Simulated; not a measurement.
# What SiS2 (model cell, started as fluorite) distorts into, part 3 of 3

Wanted: the energy along a soft mode of SiS2 (model cell, started as fluorite) and the structure at the end.

DFT PBEsol, scalar-relativistic, plane waves, PAW.

So far. Step 5 (Energy along the mode, all amplitudes (two of the runs …): The lowest of the steps tried is at 0.45 Å, 331 meV/atom below the parent; the bottom of the well need not coincide with a step. Step 7 (The new phase in its own primitive cell): The largest force component left is 0.21 meV/Å and the pressure is 0.000 GPa, within the tolerances set. The cell now holds 21.28 Å³/atom. The relaxed cell has a = 3.349, c = 11.387 Å (conventional setting).

The structure was built from a prototype and need not be the compound's stable phase.

## (8) Modes of the new phase, k-mesh 8×8×2, occupations fixed

A relaxed structure may still be a saddle point, so its zone-centre modes are computed. The response to a homogeneous field gives the Born charges and the dielectric tensor, and its change with displacement the Raman tensors.

Input file input.yaml:

```yaml
crystal:
  lattice:
    - [3.3485646955, 0.0, 0.0]
    - [0.0, 3.3485646955, 0.0]
    - [0.0, 0.0, 11.3871546265]
  atoms:
    - { symbol: Si, position: [0.5, 0.5, 0.5] }
    - { symbol: Si, position: [0.0, 0.0, 0.0] }
    - { symbol: S, position: [0.0, 0.5, 0.8811355333] }
    - { symbol: S, position: [0.5, 0.0, 0.1188644667] }
    - { symbol: S, position: [0.0, 0.5, 0.3811355333] }
    - { symbol: S, position: [0.5, 0.0, 0.6188644667] }
kpoints:
  mp_grid: { grid: [8, 8, 2] }
hamiltonian:
  xc: pbesol
scf:
  occupations: { method: fixed }
output:
  eigenvalues: true
phonons:
  method: dfpt
  dielectric: true
  rigid_motions: translations
  raman: true
```

Run with:

```bash
$ dft run input.yaml --threads 4 --pin off --max-ram 7168MiB --backend cpu --events-out ev --progress --plain --runs-dir out
```

Numbers of over 12 decimals in the logs are rounded to 6 here.

Log:

```text
[...]
Crystal: 6 atoms, lattice volume = 127.683 Å³
Basis set: ecut = 420 eV, 2503 PW (Γ), exchange–correlation on 48×48×160 points (8 copies of the dense FFT grid, shifted against one another)
Bands: 22, of which v1, the nominal top of the filled ones, is band 16 counted from 1 (15 counted from 0)
Symmetry: 16 space group operations
k-points: 68 of 128 (irreducible under 1 space group operation, time reversal used)
[...]
SCF iter   1: F=—  HF=-4786.208086 eV  |F-HF|=—  |Δ(HF+E_count)|=         —  Δρ=3.70e-3  dr2=2.17e-2  ethr=1.77e-3  ⟨swp⟩=5.3  Hψ=7517  notcnv=0  defer=265
[...]
SCF iter   8: F=-4786.202071 eV  HF=-4786.202071 eV  |F-HF|=2.18e-11  |Δ(HF+E_count)|=  9.05e-10  Δρ=1.09e-7  dr2=1.83e-11  ethr=1.00e-12  ⟨swp⟩=13.8  Hψ=10697  notcnv=0
SCF 1 converged in 8 iterations: F = -4786.202071 eV  dr2 = 1.83e-11
[...]
DFPT response loops at Γ: preconditioner auto → Resta (q_TF=auto, 2.166 Å⁻¹)  ε∞=6.4 (no band partly filled); β = 1.00, the filter's whole step (`scf.mixing.beta` (0.50) is not read by the response loops at its default; to damp them type it under 1.00, their step now; it binds the ground state too); Broyden in place of MSR1
── the response to a field inside a basis, on 16×16×6 k-points: an SCF that follows is theirs, and a resumed run solves both again ──
Bands: 17, of which v1, the nominal top of the filled ones, is band 16 counted from 1 (15 counted from 0)
k-points: 108 of 1536
[...]
Eigensolver: Dense (108 Hₖ)
SCF iter   1: F=—  HF=-4786.195730 eV  |F-HF|=—  |Δ(HF+E_count)|=         —  Δρ=1.04e-4  dr2=2.84e-6  ethr=1.00e-1
[...]
SCF iter   5: F=-4786.195734 eV  HF=-4786.195734 eV  |F-HF|=4.00e-11  |Δ(HF+E_count)|=  4.39e-10  Δρ=1.27e-7  dr2=2.75e-11  ethr=2.45e-12
SCF 1 converged in 5 iterations: F = -4786.195734 eV  dr2 = 2.75e-11
[...]
WARN: field response: ε∞ stands inside a basis, on 16×16×6 points; the force constants stand on the 8×8×2 k-mesh, whose period is 13.02 times the interband length at k = (0.0000, 0.0000, 0.0000), direct gap 1.923 eV, under 14: take them and everything formed from them as unconverged, and compare with a denser kpoints.mp_grid
SCF converged after 8 iterations
Free energy (F): -4786.202071 eV
[...]
Internal energy: -4786.202071 eV  (E = F + TS)
E sigma→0 (E₀):  -4786.202071 eV
Fermi energy:    4.965164 eV
[...]
--- Band table (eV; the first three rows and the last of 68) ---
  k-point 0: bands = [... 12 lower, 4.2821, 4.2821, 4.5228, 4.5228, 6.4457, 6.6514, 7.0173, 7.4740, ... 2 higher]
  k-point 1: bands = [... 12 lower, 4.3205, 4.3205, 4.4828, 4.4828, 6.5316, 6.5316, 7.3338, 7.3338, ... 2 higher]
  k-point 2: bands = [... 12 lower, 3.8861, 3.9213, 4.3609, 4.5877, 6.8568, 6.9254, 8.0636, 8.3501, ... 2 higher]
  k-point 67: bands = [... 12 lower, 1.4863, 1.4863, 2.8938, 2.8938, 7.5517, 7.5517, 7.5683, 7.5683, ... 2 higher]
--- Phonons (Γ-DFPT): 5 representative perturbations + reference, on 68 of 128 k-points (Σ response iterations 15) ---
  k mesh reduced under 1 symmetry operation, with k and −k counted as one. Each operation leaves every solved perturbation unchanged. A smaller set is not considered because the run solves the response to a homogeneous field
  ASR residual: 7.199e-5 → 0.000e0 eV/Å²; symmetrization residual: 2.411e-6 eV/Å²
  ASR residual per site (eV/Å²): 1.62e-5 1.62e-5 7.20e-5 7.20e-5 7.20e-5 7.20e-5
  Γ frequencies (cm⁻¹): 0.00 0.00 0.00 30.60 30.60 40.38 158.83 158.83 163.00 163.00 364.69 364.71 426.91 426.91 429.17 429.17 632.06 641.74
  ε∞ (high-frequency dielectric tensor):
        5.612174     0.000000     0.000000
        0.000000     5.612174     0.000000
        0.000000     0.000000     4.241331
  ε⁰ (static dielectric tensor: ions relaxed, cell fixed):
        9.157864     0.000000     0.000000
        0.000000     9.157864    -0.000000
        0.000000    -0.000000     4.395889
  ε⁰ − ε∞ (ionic part):
        3.545690     0.000000     0.000000
        0.000000     3.545690    -0.000000
        0.000000    -0.000000     0.154559
  softest optical mode at Γ: 30.60 cm⁻¹; the repairs (sum rule, projections) moved no ω² at Γ by more than (1.02 cm⁻¹)²
  Born effective charges Z* (e; rows j = field, columns β = displacement):
    site 0:
         3.39725   -0.00000   -0.00000
         0.00000    3.39725    0.00000
         0.00000    0.00000    1.25083
    site 1:
         3.39725   -0.00000   -0.00000
         0.00000    3.39725    0.00000
        -0.00000    0.00000    1.25083
    site 2:
        -0.83213   -0.00000   -0.00000
        -0.00000   -2.56512    0.00000
         0.00000    0.00000   -0.62542
    site 3:
        -2.56512    0.00000    0.00000
         0.00000   -0.83213    0.00000
        -0.00000    0.00000   -0.62542
    site 4:
        -2.56512    0.00000   -0.00000
         0.00000   -0.83213    0.00000
         0.00000   -0.00000   -0.62542
    site 5:
        -0.83213   -0.00000   -0.00000
        -0.00000   -2.56512    0.00000
         0.00000    0.00000   -0.62542
  Z* charge neutrality: 2.048e-3 e pre-enforcement
  solved inside a basis spanned on kpoints, on 16×16×6 k-points: ε∞ is read to err by 1.9e-2, Z* by 1.4e-2 e (field_mesh: kpoints solves on kpoints); Z* is corrected for what the basis lacks
  Raman tensors (in the event stream and the table raman_tensors.tsv): an entry may err by 1.6e-1 Å², one of the second-order susceptibility by 2.8e-19 pm/V (basis, points and sum rule); their sum over the sites missed zero by 3.553e-15 Å² ahead of its enforcement
  optical modes at Γ without the LO–TO term, one row a degenerate level:
      ω (cm⁻¹)  modes    IR ((D/Å)²/amu)  static Raman (Å⁴/amu)  depolarisation
         30.60      2             0.0000                 0.0873           0.750
         40.38      1             0.0000                 0.0363           0.750
        158.83      2             2.9748                 0.0000               —
        163.00      2             0.0000                44.0382           0.750
        364.69      1             0.0000                 0.0000               —
        364.71      1             0.0000               824.9419           0.019
        426.91      2            55.8810                 0.0000               —
        429.17      2             0.0000                22.6226           0.750
        632.06      1             3.6964                 0.0000               —
        641.74      1             0.0000                57.8742           0.750
  optical modes at Γ + LO–TO along q̂ = [1.0000, 0.0000, 0.0000]:
      ω (cm⁻¹)  modes    IR ((D/Å)²/amu)  static Raman (Å⁴/amu)  depolarisation
         30.60      2             0.0000                 0.0873           0.750
         40.38      1             0.0000                 0.0363           0.750
        158.83      1             1.4874                 0.0000               —
        163.00      2             0.0000                44.0382           0.750
        167.64      1             0.6235                 0.0000               —
        364.69      1             0.0000                 0.0000               —
        364.71      1             0.0000               824.9419           0.019
        426.91      1            27.9405                 0.0000               —
        429.17      2             0.0000                22.6226           0.750
        516.69      1            28.8044                 0.0000               —
        632.06      1             3.6964                 0.0000               —
        641.74      1             0.0000                57.8742           0.750
  optical modes at Γ + LO–TO along q̂ = [0.0000, 1.0000, 0.0000]:
      ω (cm⁻¹)  modes    IR ((D/Å)²/amu)  static Raman (Å⁴/amu)  depolarisation
         30.60      2             0.0000                 0.0873           0.750
         40.38      1             0.0000                 0.0363           0.750
        158.83      1             1.4874                 0.0000               —
        163.00      2             0.0000                44.0382           0.750
        167.64      1             0.6235                 0.0000               —
        364.69      1             0.0000                 0.0000               —
        364.71      1             0.0000               824.9419           0.019
        426.91      1            27.9405                 0.0000               —
        429.17      2             0.0000                22.6226           0.750
        516.69      1            28.8044                 0.0000               —
        632.06      1             3.6964                 0.0000               —
        641.74      1             0.0000                57.8742           0.750
  optical modes at Γ + LO–TO along q̂ = [0.0000, 0.0000, 1.0000]:
      ω (cm⁻¹)  modes    IR ((D/Å)²/amu)  static Raman (Å⁴/amu)  depolarisation
         30.60      2             0.0000                 0.0873           0.750
         40.38      1             0.0000                 0.0363           0.750
        158.83      2             2.9748                 0.0000               —
        163.00      2             0.0000                44.0382           0.750
        364.69      1             0.0000                 0.0000               —
        364.71      1             0.0000               824.9419           0.019
        426.91      2            55.8810                 0.0000               —
        429.17      2             0.0000                22.6226           0.750
        641.74      1             0.0000                57.8742           0.750
        643.47      1             3.6964                 0.0000               —
```

Wall time 1.9 min (4 threads of AMD EPYC 9R45, shared host); peak memory 2.4 GiB.

This step gave:

* sum-rule residual before enforcement: 7.20e-5 eV/Å²
* miss of the charge sum rule: 0.002048 e
* estimated error of the dielectric tensor: 0.01927
* estimated error of the Born charges: 0.01412 e
* point group: 4/mmm
* highest optical mode at the zone centre (no LO-TO term): 641.7 cm⁻¹
* lowest optical zone-centre mode: 30.6 cm⁻¹
* mean high-frequency dielectric constant: 5.155
* largest Born charge (third of the trace): 2.682 e
* mean static dielectric constant: 7.571
* top of the zone-centre spectrum with the field: 643.5 cm⁻¹

Patterns of degenerate modes are one choice out of their space. The modes at Γ (shares of kinetic energy by element, %):

```csv
mode,frequency (cm⁻¹),symmetry,Si %,S %
1,0.0,acoustic,30,70
2,0.0,acoustic,30,70
3,0.0,acoustic,30,70
4,30.6,Eg,31,69
5,30.6,Eg,31,69
6,40.4,B1g,30,70
7,158.8,Eu,16,84
8,158.8,Eu,16,84
9,163.0,Eg,16,84
10,163.0,Eg,16,84
11,364.7,not assigned,0,100
12,364.7,not assigned,0,100
13,426.9,Eu,53,47
14,426.9,Eu,53,47
15,429.2,Eg,53,47
16,429.2,Eg,53,47
17,632.1,A2u,70,30
18,641.7,B1g,70,30
```

Displacements in mode 4 (30.6 cm⁻¹), the largest set to 1:
```
Si1 -1.00 -0.08  0.00
Si2  1.00  0.08  0.00
S3   0.99  0.08  0.00
S4   0.98  0.08  0.00
S5  -0.98 -0.08  0.00
S6  -0.99 -0.08  0.00
```

Displacements in mode 10 (163.0 cm⁻¹), the largest set to 1:
```
Si1  0.53 -0.01  0.00
Si2 -0.53  0.01  0.00
S3   1.00  0.01  0.00
S4  -0.53 -0.02  0.00
S5   0.53  0.02  0.00
S6  -1.00 -0.01  0.00
```

Optical modes at the zone centre, without and with the macroscopic field of the longitudinal modes; each column is sorted by frequency, so a row need not hold one and the same mode. Modes with and without the field, by row:

```csv
rank among optical modes,no field (cm⁻¹),"q along (1, 0, 0) (cm⁻¹)","q along (0, 0, 1) (cm⁻¹)"
1,30.6,30.6,30.6
2,30.6,30.6,30.6
3,40.4,40.4,40.4
4,158.8,158.8,158.8
5,158.8,163,158.8
6,163,163,163
7,163,167.6,163
8,364.7,364.7,364.7
9,364.7,364.7,364.7
10,426.9,426.9,426.9
11,426.9,429.2,426.9
12,429.2,429.2,429.2
13,429.2,516.7,429.2
14,632.1,632.1,641.7
15,641.7,641.7,643.5
```

Born charge (rows field, columns displacement) (e), principal values of the symmetric part by kind of site:

```csv
atom,atoms with these values,low,middle,high,mean
Si1,2,1.25,3.40,3.40,2.68
S3,4,-2.57,-0.83,-0.63,-1.34
```

In full for S3:

```
-0.83  0.00  0.00
 0.00 -2.57  0.00
 0.00  0.00 -0.63
```

High-frequency dielectric tensor:

```
5.61 0.00 0.00
0.00 5.61 0.00
0.00 0.00 4.24
```

Static dielectric tensor (ions relaxed, fixed cell):

```
9.16 0.00 0.00
0.00 9.16 0.00
0.00 0.00 4.40
```

Transverse modes. Lines of the infrared spectrum (strongest = 100):

```csv
position (cm⁻¹),lines merged,relative intensity
31,1,0.0
40,1,0.0
159,1,5.3
163,1,0.0
365,2,0.0
427,1,100
429,1,0.0
632,1,6.6
642,1,0.0
```

Activity x (w_L - w)^4 (n + 1)/w, 532 nm, 300 K; the tensors are static ones, while 532 nm light lies above the computed direct gap, where resonance would change the heights; modes without the macroscopic field alone. Lines of the Raman spectrum (strongest = 100):

```csv
position (cm⁻¹),lines merged,relative intensity
31,1,0.8
40,1,0.2
159,1,0.0
163,1,19
365,2,100
427,1,0.0
429,1,2.2
632,1,0.0
642,1,3.2
```

Before it was imposed, the acoustic sum rule was missed by 7.2e-5 eV/Å² and the charge sum rule by 0.0020 e. Small misses are needed for a sound result but don't prove that mesh and cutoff are converged. The lowest optical mode is real, 30.6 cm⁻¹.

The log warns of the k mesh: “the force constants stand on the 8×8×2 k-mesh, whose period is 13.02 times the interband length at k = (0.0000, 0.0000, 0.0000), direct gap 1.923 eV, under 14: take them and everything formed from them as unconverged”.

## (9) What came out

* unstable mode of the parent: q = (0, -0.5, -0.5), 370i cm⁻¹
* depth at the lowest point sampled: 331 meV/atom
* largest atomic shift at that point: 0.45 Å
* space group reached (within 0.01 Å): P4_2/nmc
* energy gained over the parent (first relaxation, on the mesh of the frozen mode): 890 meV/atom
* volume per atom, phase reached: 21.3 Å³
* gap on the k-mesh, phase reached: 1.48 eV
* lowest optical zone-centre mode, phase reached: 30.6 cm⁻¹
* highest optical mode at the zone centre (no LO-TO term), phase reached: 642 cm⁻¹

Along this mode the structure falls into P4_2/nmc, 890 meV/atom below the parent. At the parent's cell the well is 331.4 meV/atom deep on the steps tried, with its lowest point at a shift of 0.45 Å. Relaxing atoms and cell changes the gain by +559.08 meV/atom against the lowest step (energies at zero smearing). Most of the total comes from this relaxation. The new phase has no imaginary mode at the zone centre of its cell; other wavevectors were not checked. Of the 2 patterns followed to their end from this parent, this one reaches the lowest energy. Each path keeps the symmetry of its pattern, so a lower phase may lie along a pattern not tried. With the field response the log warns that the k mesh is coarse for the force constants too, so the frequencies may not be converged. With no gap, or one that is small against the smearing, the frequencies hang on the k mesh and the smearing, most of all near Kohn anomalies. The starting cell was built on a prototype and not taken from a measurement, so the phase need not exist.

[Logs are printed without paths, hosts, clocks, repeated set-up lines and the standing remarks that a program may print on its own settings, such as how far it seeks lower states.]

[Hosts, paths, dates, database ids (printed as entryN), source tags and the programs' standing remarks are cut or masked in the printed files.]
